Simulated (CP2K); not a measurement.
# Inner-shell spectrum of s-triazine

Aim: the absorption lines of gas-phase s-triazine (N K edge), atom by atom, and how they depend on functional, basis and the core-level correction.

Calculated with CP2K 2026.2; linear-response TDDFT with core-valence separation, all-electron GAPW.

Report form: the programs' logs are mostly left out.

## Step 1: Starting point

Bond lengths: C1–N2 1.332 Å, N2–C3 1.332 Å, C3–N4 1.332 Å, N4–C5 1.332 Å, C1–N6 1.332 Å, C5–N6 1.332 Å, C1–H7 1.085 Å, C3–H8 1.085 Å, C5–H9 1.085 Å. Angles: C1–N2–C3 113.9°, N2–C1–N6 126.1°, N2–C1–H7 116.9°, N6–C1–H7 116.9°, N2–C3–N4 126.1°, N2–C3–H8 116.9°, N4–C3–H8 116.9°, C3–N4–C5 113.9°, N4–C5–N6 126.1°, N4–C5–H9 116.9°, N6–C5–H9 116.9°, C1–N6–C5 113.9°.

## Step 2: Geometry

The start structure is a rough guess, built from the bonding pattern.

File run.inp:

```
&GLOBAL
  PROJECT mol
  RUN_TYPE GEO_OPT
  PRINT_LEVEL LOW
  PREFERRED_DIAG_LIBRARY SCALAPACK
&END GLOBAL
&MOTION
  &GEO_OPT
    OPTIMIZER BFGS
    MAX_ITER 60
    MAX_FORCE 6.0E-4
    MAX_DR 6.0E-3
    RMS_DR 3.0E-3
  &END GEO_OPT
&END MOTION
&FORCE_EVAL
  &DFT
    BASIS_SET_FILE_NAME BASIS_MOLOPT_UZH
    POTENTIAL_FILE_NAME POTENTIAL_UZH
    CHARGE 0
    &MGRID
      CUTOFF 320
      REL_CUTOFF 40
    &END MGRID
    &SCF
      EPS_SCF 1.0E-6
      MAX_SCF 60
    &END SCF
    &XC
      &XC_FUNCTIONAL PBE
      &END XC_FUNCTIONAL
    &END XC
  &END DFT
  &SUBSYS
    &CELL
      ABC 12 12 12
      PERIODIC XYZ
    &END CELL
    &TOPOLOGY
      &CENTER_COORDINATES
      &END CENTER_COORDINATES
    &END TOPOLOGY
    &COORD
      C     1.169100   -0.542700    0.028000
      N     0.126400   -1.361800   -0.100900
      C    -1.050300   -0.737600   -0.122900
      N    -1.243600    0.577300   -0.029800
      C    -0.118800    1.280300    0.094900
      N     1.117200    0.784500    0.130700
      H     2.152800   -0.999300    0.051500
      H    -1.933900   -1.358100   -0.226300
      H    -0.218800    2.357400    0.174700
    &END COORD
    &KIND C
      BASIS_SET TZV2P-MOLOPT-PBE-GTH-q4
      POTENTIAL GTH-PBE-q4
    &END KIND
    &KIND N
      BASIS_SET TZV2P-MOLOPT-PBE-GTH-q5
      POTENTIAL GTH-PBE-q5
    &END KIND
    &KIND H
      BASIS_SET TZV2P-MOLOPT-PBE-GTH-q1
      POTENTIAL GTH-PBE-q1
    &END KIND
  &END SUBSYS
&END FORCE_EVAL
```

Launch:

```console
$ OMP_NUM_THREADS=4 cp2k.psmp -i run.inp -o run.out
```

Elapsed: 2.4 min, on 4 threads of Arm Neoverse V2, shared host; peak memory 1 GiB; 5.6 min of CPU time.

The optimisation converged. Bond lengths (Å): C1–N2 1.345, C1–N6 1.344, N2–C3 1.343, C3–N4 1.344, N4–C5 1.343, C5–N6 1.344, C–H 1.093.

## Step 3: N K edge, PBEh(45%), aug-cc-pVDZ

One atom of each bonding pattern is excited: N2 (bonded to 2 C), counted 3 times.

File run.inp:

```
&GLOBAL
  PROJECT mol
  RUN_TYPE ENERGY
  PRINT_LEVEL LOW
  PREFERRED_DIAG_LIBRARY SCALAPACK
&END GLOBAL
&FORCE_EVAL
  &DFT
    BASIS_SET_FILE_NAME EMSL_BASIS_SETS
    POTENTIAL_FILE_NAME POTENTIAL
    AUTO_BASIS RI_XAS MEDIUM
    CHARGE 0
    &MGRID
      CUTOFF 300
      REL_CUTOFF 50
      NGRIDS 5
    &END MGRID
    &QS
      METHOD GAPW
    &END QS
    &POISSON
      PERIODIC NONE
      PSOLVER WAVELET
    &END POISSON
    &SCF
      SCF_GUESS ATOMIC
      EPS_SCF 1.0E-07
      MAX_SCF 60
    &END SCF
    &XC
      &XC_FUNCTIONAL
        &HYB_GGA_XC_PBEH
          _BETA 0.45
        &END HYB_GGA_XC_PBEH
      &END XC_FUNCTIONAL
      &HF
        FRACTION 0.45
        &MEMORY
          MAX_MEMORY 6000
        &END MEMORY
      &END HF
    &END XC
    &XAS_TDP
      &DONOR_STATES
        DEFINE_EXCITED BY_INDEX
        ATOM_LIST 2
        STATE_TYPES 1s
        N_SEARCH 6
        LOCALIZE
      &END DONOR_STATES
      TAMM_DANCOFF T
      N_EXCITED 30
      GRID N 150 200
      &KERNEL
        RI_REGION 3
        &XC_FUNCTIONAL
          &HYB_GGA_XC_PBEH
            _BETA 0.45
          &END HYB_GGA_XC_PBEH
        &END XC_FUNCTIONAL
        &EXACT_EXCHANGE
          FRACTION 0.45
        &END EXACT_EXCHANGE
      &END KERNEL
    &END XAS_TDP
    &LOCALIZE
    &END LOCALIZE
  &END DFT
  &SUBSYS
    &CELL
      ABC 13 13 13
      PERIODIC NONE
    &END CELL
    &TOPOLOGY
      &CENTER_COORDINATES
      &END CENTER_COORDINATES
    &END TOPOLOGY
    &COORD
      C     1.188095   -0.523513    0.045548
      N     0.152520   -1.375189   -0.059952
      C    -1.043781   -0.765932   -0.106122
      N    -1.265325    0.558567   -0.052790
      C    -0.144006    1.289563    0.061035
      N     1.112475    0.816195    0.113830
      H     2.188187   -0.963656    0.078310
      H    -1.922211   -1.410485   -0.196337
      H    -0.265954    2.374450    0.116479
    &END COORD
    &KIND C
      BASIS_SET aug-cc-pVDZ
      POTENTIAL ALL
    &END KIND
    &KIND N
      BASIS_SET aug-cc-pVDZ
      POTENTIAL ALL
    &END KIND
    &KIND H
      BASIS_SET aug-cc-pVDZ
      POTENTIAL ALL
    &END KIND
  &END SUBSYS
&END FORCE_EVAL
```

The job ended after 36 s (4 threads; peak memory 1.8 GiB).

165 basis functions. The leading line of an atom is its first one with 35 % of the strongest within 2.5 eV of its lowest line over the strength cut. The first lines with a strength over 0.0015, states within 0.01 eV together:

| atom | energy (eV) | states | strength, one atom |
| --- | --- | --- | --- |
| N2 (bonded to 2 C), 3 alike | 394.93 | 1 | 0.0500 |
|  | 400.67 | 1 | 0.0038 |
|  | 400.70 | 1 | 0.0023 |
|  | 401.71 | 1 | 0.0024 |
|  | 401.91 | 1 | 0.0063 |
|  | 402.74 | 1 | 0.0049 |
|  | 402.93 | 1 | 0.0029 |

On this uncorrected scale the thresholds (GW2X ionisation energy less its shift, from the run below) lie at N2 401.4 eV; lines above them are discretised continuum.

Broadened with Gaussians of full width 0.5 eV, alike atoms added (oscillator strength per eV; rows of zeros left out):

| E (eV) | sum |
| --- | --- |
| 394.25 | 0.002 |
| 394.50 | 0.036 |
| 394.75 | 0.193 |
| 395.00 | 0.267 |
| 395.25 | 0.094 |
| 395.50 | 0.008 |
| 399.50 | 0.001 |
| 399.75 | 0.001 |
| 400.00 | 0.001 |
| 400.25 | 0.005 |
| 400.50 | 0.025 |
| 400.75 | 0.033 |
| 401.00 | 0.013 |
| 401.25 | 0.006 |
| 401.50 | 0.019 |
| 401.75 | 0.042 |
| 402.00 | 0.039 |
| 402.25 | 0.017 |
| 402.50 | 0.025 |
| 402.75 | 0.045 |
| 403.00 | 0.042 |
| 403.25 | 0.066 |
| 403.50 | 0.086 |
| 403.75 | 0.047 |
| 404.00 | 0.061 |
| 404.25 | 0.104 |
| 404.50 | 0.053 |
| 404.75 | 0.008 |
| 405.00 | 0.013 |
| 405.25 | 0.087 |
| 405.50 | 0.166 |
| 405.75 | 0.090 |
| 406.00 | 0.036 |
| 406.25 | 0.027 |
| 406.50 | 0.008 |

## Step 4: GW2X correction, N K edge

Changed: GW2X switched on. The orbitals of the earlier run with this functional and basis are copied in, so most of the SCF is skipped.

run.inp: that of step 3 with these lines changed.

```diff
@@ -25,3 +25,3 @@
     &SCF
-      SCF_GUESS ATOMIC
+      SCF_GUESS RESTART
       EPS_SCF 1.0E-07
@@ -64,2 +64,4 @@
       &END KERNEL
+      &GW2X
+      &END GW2X
     &END XAS_TDP
```

It took 14 s on 4 threads; peak memory 1.8 GiB.

The closing ENERGY line (-278.715 Ha) differs from the SCF total energy (-280.093 Ha); it is printed after the GW2X step and isn't used here.

Against PBEh(45%) in aug-cc-pVDZ, the leading line moves by +5.01 eV, to 399.94 eV.

| atom | GW2X shift (eV) | core ionisation energy (eV) | leading line (eV) | term value (eV) |
| --- | --- | --- | --- | --- |
| N2 | 5.00 | 406.38 | 399.94 | 6.44 |

## Step 5: Another functional, N K edge

Changed: functional from PBEh(45%) to PBEh(60%).

run.inp: that of step 3 with these lines changed.

```diff
@@ -32,3 +32,3 @@
         &HYB_GGA_XC_PBEH
-          _BETA 0.45
+          _BETA 0.60
         &END HYB_GGA_XC_PBEH
@@ -36,3 +36,3 @@
       &HF
-        FRACTION 0.45
+        FRACTION 0.6
         &MEMORY
@@ -57,3 +57,3 @@
           &HYB_GGA_XC_PBEH
-            _BETA 0.45
+            _BETA 0.60
           &END HYB_GGA_XC_PBEH
@@ -61,3 +61,3 @@
         &EXACT_EXCHANGE
-          FRACTION 0.45
+          FRACTION 0.6
         &END EXACT_EXCHANGE
```

Wall time 39 s (4 threads); peak memory 1.8 GiB.

Against PBEh(45%) in aug-cc-pVDZ, the leading line moves by +4.87 eV, to 399.80 eV; the strength of N2's goes from 0.0500 to 0.0577. The next line of N2 over the strength cut lies 6.93 eV higher, against 5.74.

## Step 6: Another basis, N K edge

Changed: basis from aug-cc-pVDZ to 6-31G*.

run.inp: that of step 3 with these lines changed.

```diff
@@ -89,3 +89,3 @@
     &KIND C
-      BASIS_SET aug-cc-pVDZ
+      BASIS_SET 6-31G*
       POTENTIAL ALL
@@ -93,3 +93,3 @@
     &KIND N
-      BASIS_SET aug-cc-pVDZ
+      BASIS_SET 6-31G*
       POTENTIAL ALL
@@ -97,3 +97,3 @@
     &KIND H
-      BASIS_SET aug-cc-pVDZ
+      BASIS_SET 6-31G*
       POTENTIAL ALL
```

It took 27 s on 4 threads; peak memory 1.4 GiB; 54 s of CPU time.

Against PBEh(45%) in aug-cc-pVDZ, the leading line moves by -0.02 eV, to 394.91 eV. The next line of N2 over the strength cut lies 6.79 eV higher, against 5.74.

| atom | energy (eV) | states | strength, one atom |
| --- | --- | --- | --- |
| N2 (bonded to 2 C), 3 alike | 394.91 | 1 | 0.0497 |
|  | 401.70 | 1 | 0.0097 |
|  | 402.49 | 1 | 0.0022 |
|  | 403.14 | 1 | 0.0195 |

## Step 7: Scalar relativity, N K edge

Changed: relativity from none to ZORA.

run.inp: that of step 3 with these lines changed.

```diff
@@ -29,2 +29,7 @@
     &END SCF
+    &RELATIVISTIC
+      METHOD ZORA
+      ZORA_TYPE MP
+      TRANSFORMATION ATOM
+    &END RELATIVISTIC
     &XC
```

Elapsed: 34 s, on 4 threads; peak memory 1.9 GiB.

Against PBEh(45%) in aug-cc-pVDZ, the leading line moves by +0.55 eV, to 395.48 eV.

## Step 8: A changed run, N K edge

In this try the input is made faulty on purpose, to show what that does.

run.inp: that of step 3 with these lines changed.

```diff
@@ -25,3 +25,3 @@
     &SCF
-      SCF_GUESS ATOMIC
+      SCF_GUESS RESTART
       EPS_SCF 1.0E-07
@@ -51,3 +51,3 @@
       TAMM_DANCOFF T
-      N_EXCITED 30
+      N_EXCITED 2
       GRID N 150 200
```

The job ended after 12 s (4 threads; peak memory 1.8 GiB).

The input has a fault: far too few excited states. Against PBEh(45%) in aug-cc-pVDZ, the leading lines stay where they were.

| atom | energy (eV) | states | strength, one atom |
| --- | --- | --- | --- |
| N2 (bonded to 2 C), 3 alike | 394.93 | 1 | 0.0500 |

## Step 9: The N K edge level by level

| level | exact exchange (%) | N2 (eV) |
| --- | --- | --- |
| PBEh(45%) | 45 | 394.93 |
| PBEh(60%) | 60 | 399.80 |
| PBEh(45%) + GW2X | 45 | 399.94 |

Leading lines.

## Step 10: Outcome

```json
{"N 1s ionisation energy, PBEh(45%) + GW2X": "N2 406.38 eV", "N K edge, leading lines, PBEh(45%) + GW2X": "N2 399.94 eV"}
```

ZORA raises the N K line by 0.55 eV in this basis. At the N K edge the leading line of N2 moves from 394.9 eV (PBEh(45%)) to 399.8 eV (PBEh(60%)); with GW2X it lies at 399.9 eV (PBEh(45%)). Lines are vertical, at one geometry, with no vibrational structure. GW2X ionisation energies and lines can be off by 1 to 2 eV either way, and a good line position may hide errors that cancel. These values hold no scalar relativity, about 0.2 eV for N 1s. Rydberg lines, and the discretised continuum above threshold, depend on the basis and the box.

[Logs are printed without paths, hosts, clocks, repeated set-up lines and the standing remarks that a program may print on its own settings, such as how far it seeks lower states.]

[Hosts, paths, dates, database ids (printed as entryN), source tags and the programs' standing remarks are cut or masked in the printed files.]
